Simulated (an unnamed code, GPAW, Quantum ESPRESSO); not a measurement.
# Na3AsBr6: valence-band photoemission, part 4 of 9

What would valence photoemission of Na3AsBr6 look like, and what sets its shape?

unnamed code, Quantum ESPRESSO 7.5 and GPAW 26.7.0; DFT, PBE, plane-wave PAW, default files, scalar-relativistic (the session's first sound run).

So far. Step 2 (Self-consistent run, DOS and bands): At this level the gap is 2.48 eV on the path. Step 4 (With LDA): At this level the gap is 2.38 eV on the path.

**5. The same cell in Quantum ESPRESSO**

This step: DFT, PBE, plane waves, ultrasoft GBRV pseudopotentials, scalar-relativistic (Quantum ESPRESSO 7.5).

The main run's cell is run in Quantum ESPRESSO, with other potentials, to see which digits hang on the program.

The input, scf.in:

```
&control
  calculation = 'scf'
  prefix = 'pes'
  outdir = './tmp'
  pseudo_dir = './pp'
  tprnfor = .true.
  tstress = .true.
/
&system
  ibrav = 0
  nat = 10
  ntyp = 3
  ecutwfc = 40.0
  ecutrho = 200.0
  occupations = 'smearing'
  nbnd = 61
  smearing = 'fd'
  degauss = 0.00147
/
&electrons
  conv_thr = 1e-08
  mixing_beta = 0.5
  electron_maxstep = 120
/
ATOMIC_SPECIES
Br 79.9040 br_pbe_v1.4.uspp.F.UPF
As 74.9216 as_pbe_v1.uspp.F.UPF
Na 22.9898 na_pbe_v1.5.uspp.F.UPF
CELL_PARAMETERS angstrom
 0.000000000 5.507640000 5.507640000
 5.507640000 0.000000000 5.507640000
 5.507640000 5.507640000 0.000000000
ATOMIC_POSITIONS crystal
Br 0.759626000 0.759626000 0.240374000
Br 0.759626000 0.240374000 0.759626000
Br 0.240374000 0.759626000 0.240374000
Br 0.240374000 0.759626000 0.759626000
Br 0.240374000 0.240374000 0.759626000
Br 0.759626000 0.240374000 0.240374000
As 0.000000000 0.000000000 0.000000000
Na 0.500000000 0.500000000 0.500000000
Na 0.250000000 0.250000000 0.250000000
Na 0.750000000 0.750000000 0.750000000
K_POINTS automatic
4 4 4 0 0 0
```

Run with:

```bash
$ OMP_NUM_THREADS=1 mpirun -n 4 pw.x -nk 4 -in scf.in > scf.out
```

The program printed:

```text
Program PWSCF v.7.5 starts

     This program is part of the open-source Quantum ESPRESSO suite
     for quantum simulation of materials; please cite
         "P. Giannozzi et al., J. Phys.:Condens. Matter 21 395502 (2009);
         "P. Giannozzi et al., J. Phys.:Condens. Matter 29 465901 (2017);
         "P. Giannozzi et al., J. Chem. Phys. 152 154105 (2020);
          URL
     in publications or presentations arising from this work. More details at

     Parallel version (MPI & OpenMP), running on       4 processor cores
     Number of MPI processes:                 4
     Threads/MPI process:                     1

     MPI processes distributed on     1 nodes
     5261 MiB available memory on the printing compute node when the environment starts

     Current dimensions of program PWSCF are:
     Max number of different atomic species (ntypx) = 10
     Max number of k-points (npk) =  40000
     Max angular momentum in pseudopotentials (lmaxx) =  4
     Message from routine setup:
     using ibrav=0 with symmetry is DISCOURAGED, use correct ibrav instead

     K-points division:     npool     =       4
     Subspace diagonalization in iterative solution of the eigenvalue problem:
     a serial algorithm will be used

     G-vector sticks info
     --------------------
     sticks:   dense  smooth     PW     G-vecs:    dense   smooth      PW
     Sum        3001    2395    661               107779    77233   11191

     Using Slab Decomposition

     bravais-lattice index     =            0
     lattice parameter (alat)  =      14.7190  a.u.
     unit-cell volume          =    2254.8790 (a.u.)^3
     number of atoms/cell      =           10
     number of atomic types    =            3
     number of electrons       =        74.00
     number of Kohn-Sham states=           61
     kinetic-energy cutoff     =      40.0000  Ry
     charge density cutoff     =     200.0000  Ry
     scf convergence threshold =      1.0E-08
     mixing beta               =       0.5000
     number of iterations used =            8  plain     mixing
     Exchange-correlation=  SLA  PW   PBX  PBC
                           (   1   4   3   4   0   0   0)

     celldm(1)=  14.719037  celldm(2)=   0.000000  celldm(3)=   0.000000
     celldm(4)=   0.000000  celldm(5)=   0.000000  celldm(6)=   0.000000

     crystal axes: (cart. coord. in units of alat)
               a(1) = (   0.000000   0.707107   0.707107 )
               a(2) = (   0.707107   0.000000   0.707107 )
               a(3) = (   0.707107   0.707107   0.000000 )

     reciprocal axes: (cart. coord. in units 2 pi/alat)
               b(1) = ( -0.707107  0.707107  0.707107 )
               b(2) = (  0.707107 -0.707107  0.707107 )
               b(3) = (  0.707107  0.707107 -0.707107 )

     PseudoPot. # 1 for Br read from file:
     ./pp/br_pbe_v1.4.uspp.F.UPF
     Pseudo is Ultrasoft + core correction, Zval =  7.0
     Generated by new atomic code, or converted to UPF format
     Using radial grid of  879 points,  6 beta functions with:
                l(1) =   0
                l(2) =   0
                l(3) =   1
                l(4) =   1
                l(5) =   2
                l(6) =   2
     Q(r) pseudized with  8 coefficients,  rinner =    1.100   1.100   1.100
                                                       1.100   1.100

     PseudoPot. # 2 for As read from file:
     ./pp/as_pbe_v1.uspp.F.UPF
     Pseudo is Ultrasoft + core correction, Zval =  5.0
     Generated by new atomic code, or converted to UPF format
     Using radial grid of  875 points,  6 beta functions with:
                l(1) =   0
                l(2) =   0
                l(3) =   1
                l(4) =   1
                l(5) =   2
                l(6) =   2
     Q(r) pseudized with  8 coefficients,  rinner =    1.300   1.300   1.300
                                                       1.300   1.300

     PseudoPot. # 3 for Na read from file:
     ./pp/na_pbe_v1.5.uspp.F.UPF
     Pseudo is Ultrasoft, Zval =  9.0
     Generated by new atomic code, or converted to UPF format
     Using radial grid of  819 points,  5 beta functions with:
                l(1) =   0
                l(2) =   0
                l(3) =   1
                l(4) =   1
                l(5) =   2
     Q(r) pseudized with  8 coefficients,  rinner =    1.250   1.250   1.250
                                                       1.250   1.250

     atomic species   valence    mass     pseudopotential
     Br                7.00    79.90400     Br( 1.00)
     As                5.00    74.92160     As( 1.00)
     Na                9.00    22.98980     Na( 1.00)

     48 Sym. Ops., with inversion, found

   Cartesian axes

     site n.     atom                  positions (alat units)
         1        Br     tau(   1) = (   0.7071068   0.7071068   1.0742734  )
         2        Br     tau(   2) = (   0.7071068   1.0742734   0.7071068  )
         3        Br     tau(   3) = (   0.7071068   0.3399402   0.7071068  )
         4        Br     tau(   4) = (   1.0742734   0.7071068   0.7071068  )
         5        Br     tau(   5) = (   0.7071068   0.7071068   0.3399402  )
         6        Br     tau(   6) = (   0.3399402   0.7071068   0.7071068  )
         7        As     tau(   7) = (   0.0000000   0.0000000   0.0000000  )
         8        Na     tau(   8) = (   0.7071068   0.7071068   0.7071068  )
         9        Na     tau(   9) = (   0.3535534   0.3535534   0.3535534  )
        10        Na     tau(  10) = (   1.0606602   1.0606602   1.0606602  )

     number of k points=     8  Fermi-Dirac smearing, width (Ry)=  0.0015
                       cart. coord. in units 2pi/alat
        k(    1) = (   0.0000000   0.0000000   0.0000000), wk =   0.0312500
        k(    2) = (   0.1767767   0.1767767  -0.1767767), wk =   0.2500000
        k(    3) = (  -0.3535534  -0.3535534   0.3535534), wk =   0.1250000
        k(    4) = (   0.3535534   0.0000000   0.0000000), wk =   0.1875000
        k(    5) = (  -0.1767767  -0.5303301   0.5303301), wk =   0.7500000
        k(    6) = (   0.0000000  -0.3535534   0.3535534), wk =   0.3750000
        k(    7) = (  -0.7071068   0.0000000   0.0000000), wk =   0.0937500
        k(    8) = (  -0.7071068   0.3535534   0.0000000), wk =   0.1875000

     Dense  grid:   107779 G-vectors     FFT dimensions: (  72,  72,  72)

     Smooth grid:    77233 G-vectors     FFT dimensions: (  60,  60,  60)

     Initial potential from superposition of free atoms

[...]
Davidson diagonalization with overlap
     ethr =  1.00E-02,  avg # of iterations =  8.2

     Threshold (ethr) on eigenvalues was too large:
     Diagonalizing with lowered threshold

     Davidson diagonalization with overlap
     ethr =  5.11E-04,  avg # of iterations =  2.8

     total energy              =    -607.99627418 Ry
     estimated scf accuracy    <       0.37315202 Ry

     iteration #  2     ecut=    40.00 Ry     beta= 0.50
     Davidson diagonalization with overlap
     ethr =  5.04E-04,  avg # of iterations =  2.0

     total energy              =    -608.06004520 Ry
     estimated scf accuracy    <       0.16624367 Ry

     iteration #  3     ecut=    40.00 Ry     beta= 0.50
     Davidson diagonalization with overlap
     ethr =  2.25E-04,  avg # of iterations =  3.5

     total energy              =    -608.09709392 Ry
     estimated scf accuracy    <       0.01742467 Ry

     iteration #  4     ecut=    40.00 Ry     beta= 0.50
     Davidson diagonalization with overlap
     ethr =  2.35E-05,  avg # of iterations =  7.8

     total energy              =    -608.09931369 Ry
     estimated scf accuracy    <       0.00131923 Ry

     iteration #  5     ecut=    40.00 Ry     beta= 0.50
     Davidson diagonalization with overlap
     ethr =  1.78E-06,  avg # of iterations =  7.5

     total energy              =    -608.09942184 Ry
     estimated scf accuracy    <       0.00004600 Ry

     iteration #  6     ecut=    40.00 Ry     beta= 0.50
     Davidson diagonalization with overlap
     ethr =  6.22E-08,  avg # of iterations =  2.1

     total energy              =    -608.09943501 Ry
     estimated scf accuracy    <       0.00000232 Ry

     iteration #  7     ecut=    40.00 Ry     beta= 0.50
     Davidson diagonalization with overlap
     ethr =  3.14E-09,  avg # of iterations =  4.0

     total energy              =    -608.09943632 Ry
     estimated scf accuracy    <       0.00000057 Ry

     iteration #  8     ecut=    40.00 Ry     beta= 0.50
     Davidson diagonalization with overlap
     ethr =  7.64E-10,  avg # of iterations =  2.0

     total energy              =    -608.09943651 Ry
     estimated scf accuracy    <       0.00000002 Ry

     iteration #  9     ecut=    40.00 Ry     beta= 0.50
     Davidson diagonalization with overlap
     ethr =  2.78E-11,  avg # of iterations =  4.1

     End of self-consistent calculation

          k = 0.0000 0.0000 0.0000 (  9577 PWs)   bands (ev):

   -50.7773 -50.7773 -49.2864 -22.6751 -22.6751 -22.6751 -22.6751 -22.6751
   -22.6751 -21.2155 -21.2155 -21.2155 -12.9951 -12.1736 -12.1736 -12.1736
   -11.9424 -11.9424  -8.4744  -2.5956  -2.5956  -2.5956  -1.0332  -1.0332
    -1.0332  -0.0782  -0.0183  -0.0183   0.3075   0.3075   0.3075   0.3631
     0.3631   0.3631   0.9751   0.9751   0.9751   4.1640   4.1850   4.1850
     4.1850   4.9379   8.1129   8.1129   8.1810   8.1810   8.1810   9.1112
     9.2603   9.2603   9.2603   9.4265   9.4265   9.4265  10.0483  10.0483
    10.0483  11.7066  11.7067  11.7067  12.4101

          k = 0.1768 0.1768-0.1768 (  9645 PWs)   bands (ev):

   -50.7773 -50.7773 -49.2864 -22.6751 -22.6751 -22.6751 -22.6751 -22.6751
   -22.6751 -21.2155 -21.2155 -21.2155 -12.9586 -12.2317 -12.1562 -12.1562
   -11.9626 -11.9626  -8.4233  -2.7307  -2.4692  -2.4692  -0.9767  -0.9063
    -0.9063  -0.2474  -0.2474  -0.2337   0.1074   0.1074   0.3875   0.4274
     0.4274   0.5887   0.8191   0.8191   0.8742   3.8799   4.5220   4.5220
     4.6271   5.2431   7.7121   8.1836   8.1836   8.2801   8.4039   8.4039
     8.9807   8.9807   9.3699   9.6109   9.8297   9.8297  10.3246  10.3391
    10.3391  11.1152  11.1152  11.9742  12.1830

          k =-0.3536-0.3536 0.3536 (  9684 PWs)   bands (ev):

   -50.7773 -50.7773 -49.2864 -22.6751 -22.6751 -22.6751 -22.6751 -22.6751
   -22.6751 -21.2155 -21.2155 -21.2155 -12.9159 -12.2953 -12.1341 -12.1341
[...]
10.8175  11.2980  11.2980  11.6334  11.9010

          k = 0.3536 0.0000 0.0000 (  9613 PWs)   bands (ev):

[...]
10.4991  11.2195  11.2196  11.4384  11.6925

          k =-0.1768-0.5303 0.5303 (  9646 PWs)   bands (ev):

[...]
10.8460  11.0195  11.1845  11.4008  11.7158

          k = 0.0000-0.3536 0.3536 (  9645 PWs)   bands (ev):

[...]
10.6996  10.9057  10.9181  11.8791  12.0128

          k =-0.7071 0.0000 0.0000 (  9640 PWs)   bands (ev):

[...]
8.6271   8.7226   9.7960  10.4073  10.5406  10.5406  10.5616  10.6062
    10.6062  10.7095  11.3884  11.4761  11.4762

          k =-0.7071 0.3536 0.0000 (  9620 PWs)   bands (ev):

   -50.7773 -50.7773 -49.2864 -22.6752 -22.6752 -22.6751 -22.6751 -22.6750
   -22.6750 -21.2155 -21.2155 -21.2155 -12.8958 -12.2238 -12.1822 -12.1822
   -12.0166 -11.9704  -8.3441  -2.5434  -2.4199  -2.4199  -0.8805  -0.8805
    -0.7964  -0.4969  -0.3033  -0.1345  -0.1345   0.1766   0.1766   0.2031
     0.2226   0.2258   0.6841   0.6841   1.0854   4.4106   4.6024   4.6024
     5.9134   5.9134   7.0147   7.1305   8.1239   8.1521   8.1521   8.3108
     9.0278   9.2525   9.2525   9.9314  10.1487  10.1487  10.5124  10.7915
    10.9124  10.9124  10.9879  11.4196  11.8218

     the Fermi energy is     2.6746 ev

!    total energy              =    -608.09943653 Ry
     estimated scf accuracy    <          1.0E-09 Ry
     smearing contrib. (-TS)   =       0.00000000 Ry
     internal energy E=F+TS    =    -608.09943653 Ry

     The total energy is F=E-TS. E is the sum of the following terms:
     one-electron contribution =    -289.14554453 Ry
     hartree contribution      =     165.95496708 Ry
     xc contribution           =    -231.37617329 Ry
     ewald contribution        =    -253.53268579 Ry

     convergence has been achieved in   9 iterations

     Forces acting on atoms (cartesian axes, Ry/au):

     atom    1 type  1   force =     0.00000000   -0.00000000   -0.00029196
     atom    2 type  1   force =     0.00000000   -0.00029196   -0.00000000
     atom    3 type  1   force =     0.00000000    0.00029196   -0.00000000
     atom    4 type  1   force =    -0.00029196    0.00000000   -0.00000000
     atom    5 type  1   force =     0.00000000   -0.00000000    0.00029196
     atom    6 type  1   force =     0.00029196   -0.00000000    0.00000000
     atom    7 type  2   force =    -0.00000000   -0.00000000    0.00000000
     atom    8 type  3   force =    -0.00000000   -0.00000000   -0.00000000
     atom    9 type  3   force =     0.00000000    0.00000000   -0.00000000
     atom   10 type  3   force =     0.00000000   -0.00000000   -0.00000000

     Total force =     0.000715     Total SCF correction =     0.000061

     Computing stress (Cartesian axis) and pressure

          total   stress  (Ry/bohr**3)                   (kbar)     P=       -0.48
  -0.00000327   0.00000000   0.00000000           -0.48        0.00        0.00
   0.00000000  -0.00000327   0.00000000            0.00       -0.48        0.00
  -0.00000000   0.00000000  -0.00000327           -0.00        0.00       -0.48

     XML data file, charge density, pseudopotentials, collected wavefunctions

     Called by init_run:

     Called by electrons:

     Called by c_bands:

     Called by *egterg:

     Called by h_psi:

     General routines

     Parallel routines

=------------------------------------------------------------------------------=
   JOB DONE.
=------------------------------------------------------------------------------=
```

This step gave:

- free energy: -8273.6143 eV
- Fermi energy: 2.675 eV
- pressure: -0.048 GPa
- gap on the k-mesh: 2.479 eV

At this level the gap is 2.48 eV on the k-mesh of the self-consistent run, which can miss the band edges.

(Continued in part 5 of 9.)

[Logs are printed without paths, hosts, clocks, repeated set-up lines and the standing remarks that a program may print on its own settings, such as how far it seeks lower states.]

[Hosts, paths, dates, database ids (printed as entryN), source tags and the programs' standing remarks are cut or masked in the printed files.]

[Maps of the electrostatic potential energy from the unnamed code leave out the sawtooth potential of an applied field or a dipole correction, so their vacuum need not be flat; work functions include it.]

[Peak lists hold at most the 14 tallest peaks of each spectrum; further lines can be left out.]
